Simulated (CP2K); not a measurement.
# Near-edge X-ray absorption of 2-fluoropyridine by TDDFT, part 2 of 2

Where do the core excitations of 2-fluoropyridine lie (F K edge), and which settings decide that?

CP2K 2026.2; core excitations of 2-fluoropyridine by linear-response TDDFT with core-valence separation.

So far. Step 4 (GW2X correction, F K edge): Against PBEh(45%) in aug-cc-pVDZ, the leading line moves by +6.23 eV, to 690.25 eV. Step 5 (Another functional, F K edge): For F1 the rule picks another line of the list in the two runs, so no shift is given.

## (6) GW2X on another functional, F K edge

Level of this step: core excitations by linear-response TDDFT with core-valence separation, all-electron GAPW, PBEh(60%), GW2X correction of the core level (CP2K).

Changed: functional from PBEh(45%) to PBEh(60%) and GW2X switched on. The orbitals of the earlier run with this functional and basis are copied in, so most of the SCF is skipped.

File run.inp:

```
&GLOBAL
  PROJECT mol
  RUN_TYPE ENERGY
  PRINT_LEVEL LOW
  PREFERRED_DIAG_LIBRARY SCALAPACK
&END GLOBAL
&FORCE_EVAL
  &DFT
    BASIS_SET_FILE_NAME EMSL_BASIS_SETS
    POTENTIAL_FILE_NAME POTENTIAL
    AUTO_BASIS RI_XAS MEDIUM
    CHARGE 0
    &MGRID
      CUTOFF 300
      REL_CUTOFF 50
      NGRIDS 5
    &END MGRID
    &QS
      METHOD GAPW
    &END QS
    &POISSON
      PERIODIC NONE
      PSOLVER WAVELET
    &END POISSON
    &SCF
      SCF_GUESS RESTART
      EPS_SCF 1.0E-07
      MAX_SCF 60
    &END SCF
    &XC
      &XC_FUNCTIONAL
        &HYB_GGA_XC_PBEH
          _BETA 0.60
        &END HYB_GGA_XC_PBEH
      &END XC_FUNCTIONAL
      &HF
        FRACTION 0.6
        &MEMORY
          MAX_MEMORY 6000
        &END MEMORY
      &END HF
    &END XC
    &XAS_TDP
      &DONOR_STATES
        DEFINE_EXCITED BY_INDEX
        ATOM_LIST 1
        STATE_TYPES 1s
        N_SEARCH 7
        LOCALIZE
      &END DONOR_STATES
      TAMM_DANCOFF T
      N_EXCITED 30
      GRID F 150 200
      &KERNEL
        RI_REGION 3
        &XC_FUNCTIONAL
          &HYB_GGA_XC_PBEH
            _BETA 0.60
          &END HYB_GGA_XC_PBEH
        &END XC_FUNCTIONAL
        &EXACT_EXCHANGE
          FRACTION 0.6
        &END EXACT_EXCHANGE
      &END KERNEL
      &GW2X
      &END GW2X
    &END XAS_TDP
    &LOCALIZE
    &END LOCALIZE
  &END DFT
  &SUBSYS
    &CELL
      ABC 13 13 13
      PERIODIC NONE
    &END CELL
    &TOPOLOGY
      &CENTER_COORDINATES
      &END CENTER_COORDINATES
    &END TOPOLOGY
    &COORD
      F     2.617517   -0.902338   -0.071638
      C     1.301478   -0.546226   -0.041227
      C     0.997923    0.815540    0.024724
      C    -0.353735    1.149844    0.057892
      C    -1.310117    0.128113    0.024271
      C    -0.868725   -1.192526   -0.044762
      N     0.436515   -1.539598   -0.078674
      H     1.790726    1.560462    0.047050
      H    -0.656317    2.195574    0.108723
      H    -2.375280    0.351251    0.049996
      H    -1.579985   -2.020097   -0.076354
    &END COORD
    &KIND F
      BASIS_SET aug-cc-pVDZ
      POTENTIAL ALL
    &END KIND
    &KIND C
      BASIS_SET aug-cc-pVDZ
      POTENTIAL ALL
    &END KIND
    &KIND N
      BASIS_SET aug-cc-pVDZ
      POTENTIAL ALL
    &END KIND
    &KIND H
      BASIS_SET aug-cc-pVDZ
      POTENTIAL ALL
    &END KIND
  &END SUBSYS
&END FORCE_EVAL
```

Started as:

```
OMP_NUM_THREADS=2 cp2k.psmp -i run.inp -o run.out
```

Numbers of over 12 decimals in the logs are rounded to 6 here.

The program printed:

```text
 [... SCF ...]
 Total energy:                                              -347.222836
 [...]
  # Start of calculations for donor state of type 1s for atom   1 of kind F
    The following localized MO(s) have been associated with the donor state(s)
    based on the overlap with the components of a minimal STO basis:
                                             Spin   MO index     overlap(sum)
                                                1          1          0.99772
[...]
4                        0.000040
      Final GW2X shift for this donor MO (eV):  -2.114231
    Calculations done:
    First singlet XAS excitation energy (eV):                688.432848
    Ionization potentials for XPS (GW2X):                    692.448441
  !===========================================================================!
  !     End of TDDFPT driven X-rays absorption spectroscopy calculations      !
  !===========================================================================!
 ENERGY| Total FORCE_EVAL ( QS ) energy [hartree]           -345.585688
```

The job ended after 22 s (2 threads of Arm Neoverse V2, shared host; peak memory 2.1 GiB; 39 s of CPU time).

The closing ENERGY line (-345.586 Ha) differs from the SCF total energy (-347.223 Ha); it is printed after the GW2X step and isn't used here.

For F1 the rule picks another line of the list in the two runs, so no shift is given.

```tsv
atom	GW2X shift (eV)	core ionisation energy (eV)	leading line (eV)	term value (eV)
F1	-2.11	692.45	688.43	4.02
```

## (7) Another basis, F K edge

Changed: basis from aug-cc-pVDZ to pc-1.

File run.inp:

```
&GLOBAL
  PROJECT mol
  RUN_TYPE ENERGY
  PRINT_LEVEL LOW
  PREFERRED_DIAG_LIBRARY SCALAPACK
&END GLOBAL
&FORCE_EVAL
  &DFT
    BASIS_SET_FILE_NAME EMSL_BASIS_SETS
    POTENTIAL_FILE_NAME POTENTIAL
    AUTO_BASIS RI_XAS MEDIUM
    CHARGE 0
    &MGRID
      CUTOFF 300
      REL_CUTOFF 50
      NGRIDS 5
    &END MGRID
    &QS
      METHOD GAPW
    &END QS
    &POISSON
      PERIODIC NONE
      PSOLVER WAVELET
    &END POISSON
    &SCF
      SCF_GUESS ATOMIC
      EPS_SCF 1.0E-07
      MAX_SCF 60
    &END SCF
    &XC
      &XC_FUNCTIONAL
        &HYB_GGA_XC_PBEH
          _BETA 0.45
        &END HYB_GGA_XC_PBEH
      &END XC_FUNCTIONAL
      &HF
        FRACTION 0.45
        &MEMORY
          MAX_MEMORY 6000
        &END MEMORY
      &END HF
    &END XC
    &XAS_TDP
      &DONOR_STATES
        DEFINE_EXCITED BY_INDEX
        ATOM_LIST 1
        STATE_TYPES 1s
        N_SEARCH 7
        LOCALIZE
      &END DONOR_STATES
      TAMM_DANCOFF T
      N_EXCITED 30
      GRID F 150 200
      &KERNEL
        RI_REGION 3
        &XC_FUNCTIONAL
          &HYB_GGA_XC_PBEH
            _BETA 0.45
          &END HYB_GGA_XC_PBEH
        &END XC_FUNCTIONAL
        &EXACT_EXCHANGE
          FRACTION 0.45
        &END EXACT_EXCHANGE
      &END KERNEL
    &END XAS_TDP
    &LOCALIZE
    &END LOCALIZE
  &END DFT
  &SUBSYS
    &CELL
      ABC 13 13 13
      PERIODIC NONE
    &END CELL
    &TOPOLOGY
      &CENTER_COORDINATES
      &END CENTER_COORDINATES
    &END TOPOLOGY
    &COORD
      F     2.617517   -0.902338   -0.071638
      C     1.301478   -0.546226   -0.041227
      C     0.997923    0.815540    0.024724
      C    -0.353735    1.149844    0.057892
      C    -1.310117    0.128113    0.024271
      C    -0.868725   -1.192526   -0.044762
      N     0.436515   -1.539598   -0.078674
      H     1.790726    1.560462    0.047050
      H    -0.656317    2.195574    0.108723
      H    -2.375280    0.351251    0.049996
      H    -1.579985   -2.020097   -0.076354
    &END COORD
    &KIND F
      BASIS_SET pc-1
      POTENTIAL ALL
    &END KIND
    &KIND C
      BASIS_SET pc-1
      POTENTIAL ALL
    &END KIND
    &KIND N
      BASIS_SET pc-1
      POTENTIAL ALL
    &END KIND
    &KIND H
      BASIS_SET pc-1
      POTENTIAL ALL
    &END KIND
  &END SUBSYS
&END FORCE_EVAL
```

The program printed:

```text
 [... SCF ...]
 Total energy:                                              -347.082319
 [...]
  # Start of calculations for donor state of type 1s for atom   1 of kind F
    The following localized MO(s) have been associated with the donor state(s)
    based on the overlap with the components of a minimal STO basis:
                                             Spin   MO index     overlap(sum)
                                                1          1          0.99886
    The next best overlap for spin 1 is 0.00000 for MO with index    1
    Mulliken population analysis retricted to the associated MO(s) yields:
                                                  Spin  MO index     charge
                                                     1         1      0.999
    Calculations done:
    First singlet XAS excitation energy (eV):                681.941443
  !===========================================================================!
  !     End of TDDFPT driven X-rays absorption spectroscopy calculations      !
  !===========================================================================!
 ENERGY| Total FORCE_EVAL ( QS ) energy [hartree]           -347.082319
```

Wall time 36 s (2 threads); peak memory 1.2 GiB.

Against PBEh(45%) in aug-cc-pVDZ, the leading line moves by -0.77 eV, to 683.25 eV; the strength of F1's goes from 0.0278 to 0.0400. The next line of F1 over the strength cut lies 6.05 eV higher, against 0.76.

```tsv
atom	energy (eV)	states	strength, one atom
F1 (bonded to C)	681.94	1	0.0080
	683.25	1	0.0400
	689.30	1	0.0039
	689.79	1	0.0068
```

## (8) Full TDDFT, F K edge

Changed: the Tamm–Dancoff approximation dropped. The orbitals of the earlier run with this functional and basis are copied in, so most of the SCF is skipped.

File run.inp:

```
&GLOBAL
  PROJECT mol
  RUN_TYPE ENERGY
  PRINT_LEVEL LOW
  PREFERRED_DIAG_LIBRARY SCALAPACK
&END GLOBAL
&FORCE_EVAL
  &DFT
    BASIS_SET_FILE_NAME EMSL_BASIS_SETS
    POTENTIAL_FILE_NAME POTENTIAL
    AUTO_BASIS RI_XAS MEDIUM
    CHARGE 0
    &MGRID
      CUTOFF 300
      REL_CUTOFF 50
      NGRIDS 5
    &END MGRID
    &QS
      METHOD GAPW
    &END QS
    &POISSON
      PERIODIC NONE
      PSOLVER WAVELET
    &END POISSON
    &SCF
      SCF_GUESS RESTART
      EPS_SCF 1.0E-07
      MAX_SCF 60
    &END SCF
    &XC
      &XC_FUNCTIONAL
        &HYB_GGA_XC_PBEH
          _BETA 0.45
        &END HYB_GGA_XC_PBEH
      &END XC_FUNCTIONAL
      &HF
        FRACTION 0.45
        &MEMORY
          MAX_MEMORY 6000
        &END MEMORY
      &END HF
    &END XC
    &XAS_TDP
      &DONOR_STATES
        DEFINE_EXCITED BY_INDEX
        ATOM_LIST 1
        STATE_TYPES 1s
        N_SEARCH 7
        LOCALIZE
      &END DONOR_STATES
      TAMM_DANCOFF F
      N_EXCITED 30
      GRID F 150 200
      &KERNEL
        RI_REGION 3
        &XC_FUNCTIONAL
          &HYB_GGA_XC_PBEH
            _BETA 0.45
          &END HYB_GGA_XC_PBEH
        &END XC_FUNCTIONAL
        &EXACT_EXCHANGE
          FRACTION 0.45
        &END EXACT_EXCHANGE
      &END KERNEL
    &END XAS_TDP
    &LOCALIZE
    &END LOCALIZE
  &END DFT
  &SUBSYS
    &CELL
      ABC 13 13 13
      PERIODIC NONE
    &END CELL
    &TOPOLOGY
      &CENTER_COORDINATES
      &END CENTER_COORDINATES
    &END TOPOLOGY
    &COORD
      F     2.617517   -0.902338   -0.071638
      C     1.301478   -0.546226   -0.041227
      C     0.997923    0.815540    0.024724
      C    -0.353735    1.149844    0.057892
      C    -1.310117    0.128113    0.024271
      C    -0.868725   -1.192526   -0.044762
      N     0.436515   -1.539598   -0.078674
      H     1.790726    1.560462    0.047050
      H    -0.656317    2.195574    0.108723
      H    -2.375280    0.351251    0.049996
      H    -1.579985   -2.020097   -0.076354
    &END COORD
    &KIND F
      BASIS_SET aug-cc-pVDZ
      POTENTIAL ALL
    &END KIND
    &KIND C
      BASIS_SET aug-cc-pVDZ
      POTENTIAL ALL
    &END KIND
    &KIND N
      BASIS_SET aug-cc-pVDZ
      POTENTIAL ALL
    &END KIND
    &KIND H
      BASIS_SET aug-cc-pVDZ
      POTENTIAL ALL
    &END KIND
  &END SUBSYS
&END FORCE_EVAL
```

The program printed:

```text
 [... SCF ...]
 Total energy:                                              -347.206674
 [...]
  # Start of calculations for donor state of type 1s for atom   1 of kind F
    The following localized MO(s) have been associated with the donor state(s)
    based on the overlap with the components of a minimal STO basis:
                                             Spin   MO index     overlap(sum)
                                                1          1          0.99744
    The next best overlap for spin 1 is 0.00000 for MO with index    1
    Mulliken population analysis retricted to the associated MO(s) yields:
                                                  Spin  MO index     charge
                                                     1         1      0.998
    Calculations done:
    First singlet XAS excitation energy (eV):                682.957823
  !===========================================================================!
  !     End of TDDFPT driven X-rays absorption spectroscopy calculations      !
  !===========================================================================!
 ENERGY| Total FORCE_EVAL ( QS ) energy [hartree]           -347.206674
```

It took 21 s on 2 threads; peak memory 2 GiB.

Against PBEh(45%) in aug-cc-pVDZ, the leading lines stay where they were.

## (9) Scalar relativity, F K edge

Changed: relativity from none to ZORA.

File run.inp:

```
&GLOBAL
  PROJECT mol
  RUN_TYPE ENERGY
  PRINT_LEVEL LOW
  PREFERRED_DIAG_LIBRARY SCALAPACK
&END GLOBAL
&FORCE_EVAL
  &DFT
    BASIS_SET_FILE_NAME EMSL_BASIS_SETS
    POTENTIAL_FILE_NAME POTENTIAL
    AUTO_BASIS RI_XAS MEDIUM
    CHARGE 0
    &MGRID
      CUTOFF 300
      REL_CUTOFF 50
      NGRIDS 5
    &END MGRID
    &QS
      METHOD GAPW
    &END QS
    &POISSON
      PERIODIC NONE
      PSOLVER WAVELET
    &END POISSON
    &SCF
      SCF_GUESS ATOMIC
      EPS_SCF 1.0E-07
      MAX_SCF 60
    &END SCF
    &RELATIVISTIC
      METHOD ZORA
      ZORA_TYPE MP
      TRANSFORMATION ATOM
    &END RELATIVISTIC
    &XC
      &XC_FUNCTIONAL
        &HYB_GGA_XC_PBEH
          _BETA 0.45
        &END HYB_GGA_XC_PBEH
      &END XC_FUNCTIONAL
      &HF
        FRACTION 0.45
        &MEMORY
          MAX_MEMORY 6000
        &END MEMORY
      &END HF
    &END XC
    &XAS_TDP
      &DONOR_STATES
        DEFINE_EXCITED BY_INDEX
        ATOM_LIST 1
        STATE_TYPES 1s
        N_SEARCH 7
        LOCALIZE
      &END DONOR_STATES
      TAMM_DANCOFF T
      N_EXCITED 30
      GRID F 150 200
      &KERNEL
        RI_REGION 3
        &XC_FUNCTIONAL
          &HYB_GGA_XC_PBEH
            _BETA 0.45
          &END HYB_GGA_XC_PBEH
        &END XC_FUNCTIONAL
        &EXACT_EXCHANGE
          FRACTION 0.45
        &END EXACT_EXCHANGE
      &END KERNEL
    &END XAS_TDP
    &LOCALIZE
    &END LOCALIZE
  &END DFT
  &SUBSYS
    &CELL
      ABC 13 13 13
      PERIODIC NONE
    &END CELL
    &TOPOLOGY
      &CENTER_COORDINATES
      &END CENTER_COORDINATES
    &END TOPOLOGY
    &COORD
      F     2.617517   -0.902338   -0.071638
      C     1.301478   -0.546226   -0.041227
      C     0.997923    0.815540    0.024724
      C    -0.353735    1.149844    0.057892
      C    -1.310117    0.128113    0.024271
      C    -0.868725   -1.192526   -0.044762
      N     0.436515   -1.539598   -0.078674
      H     1.790726    1.560462    0.047050
      H    -0.656317    2.195574    0.108723
      H    -2.375280    0.351251    0.049996
      H    -1.579985   -2.020097   -0.076354
    &END COORD
    &KIND F
      BASIS_SET aug-cc-pVDZ
      POTENTIAL ALL
    &END KIND
    &KIND C
      BASIS_SET aug-cc-pVDZ
      POTENTIAL ALL
    &END KIND
    &KIND N
      BASIS_SET aug-cc-pVDZ
      POTENTIAL ALL
    &END KIND
    &KIND H
      BASIS_SET aug-cc-pVDZ
      POTENTIAL ALL
    &END KIND
  &END SUBSYS
&END FORCE_EVAL
```

The program printed:

```text
 [... SCF ...]
 Total energy:                                              -347.467223
 [...]
  # Start of calculations for donor state of type 1s for atom   1 of kind F
    The following localized MO(s) have been associated with the donor state(s)
    based on the overlap with the components of a minimal STO basis:
                                             Spin   MO index     overlap(sum)
                                                1          1          0.99607
    The next best overlap for spin 1 is 0.00000 for MO with index    1
    Mulliken population analysis retricted to the associated MO(s) yields:
                                                  Spin  MO index     charge
                                                     1         1      0.996
    Calculations done:
    First singlet XAS excitation energy (eV):                684.485009
  !===========================================================================!
  !     End of TDDFPT driven X-rays absorption spectroscopy calculations      !
  !===========================================================================!
 ENERGY| Total FORCE_EVAL ( QS ) energy [hartree]           -347.467223
```

Wall time 70 s (2 threads); peak memory 2 GiB.

Against PBEh(45%) in aug-cc-pVDZ, the leading line moves by +1.53 eV, to 685.55 eV.

## (10) The F K edge level by level

```tsv
level	exact exchange (%)	F1 (eV)
PBEh(45%)	45	684.02*
PBEh(60%)	60	690.55
PBEh(45%) + GW2X	45	690.25*
PBEh(60%) + GW2X	60	688.43
```

Leading lines; a star marks one with a weaker line over the strength cut below it.

## (11) What came out

| Item | Value |
| --- | --- |
| F 1s ionisation energy, PBEh(45%) + GW2X | F1 692.44 eV |
| F K edge, leading lines, PBEh(45%) + GW2X | F1 690.25 eV |

ZORA raises the F K line by 1.53 eV in this basis. Lines are vertical, at one geometry, with no vibrational structure. GW2X ionisation energies and lines can be off by 1 to 2 eV either way, and a good line position may hide errors that cancel. These values hold no scalar relativity, about 0.7 eV for F 1s. Rydberg lines, and the discretised continuum above threshold, depend on the basis and the box.

[Banner, clock and machine lines of the logs are left out without a mark of their own.]

[Logs are printed without paths, hosts, clocks, repeated set-up lines and the standing remarks that a program may print on its own settings, such as how far it seeks lower states.]

[Hosts, paths, dates, database ids (printed as entryN), source tags and the programs' standing remarks are cut or masked in the printed files.]
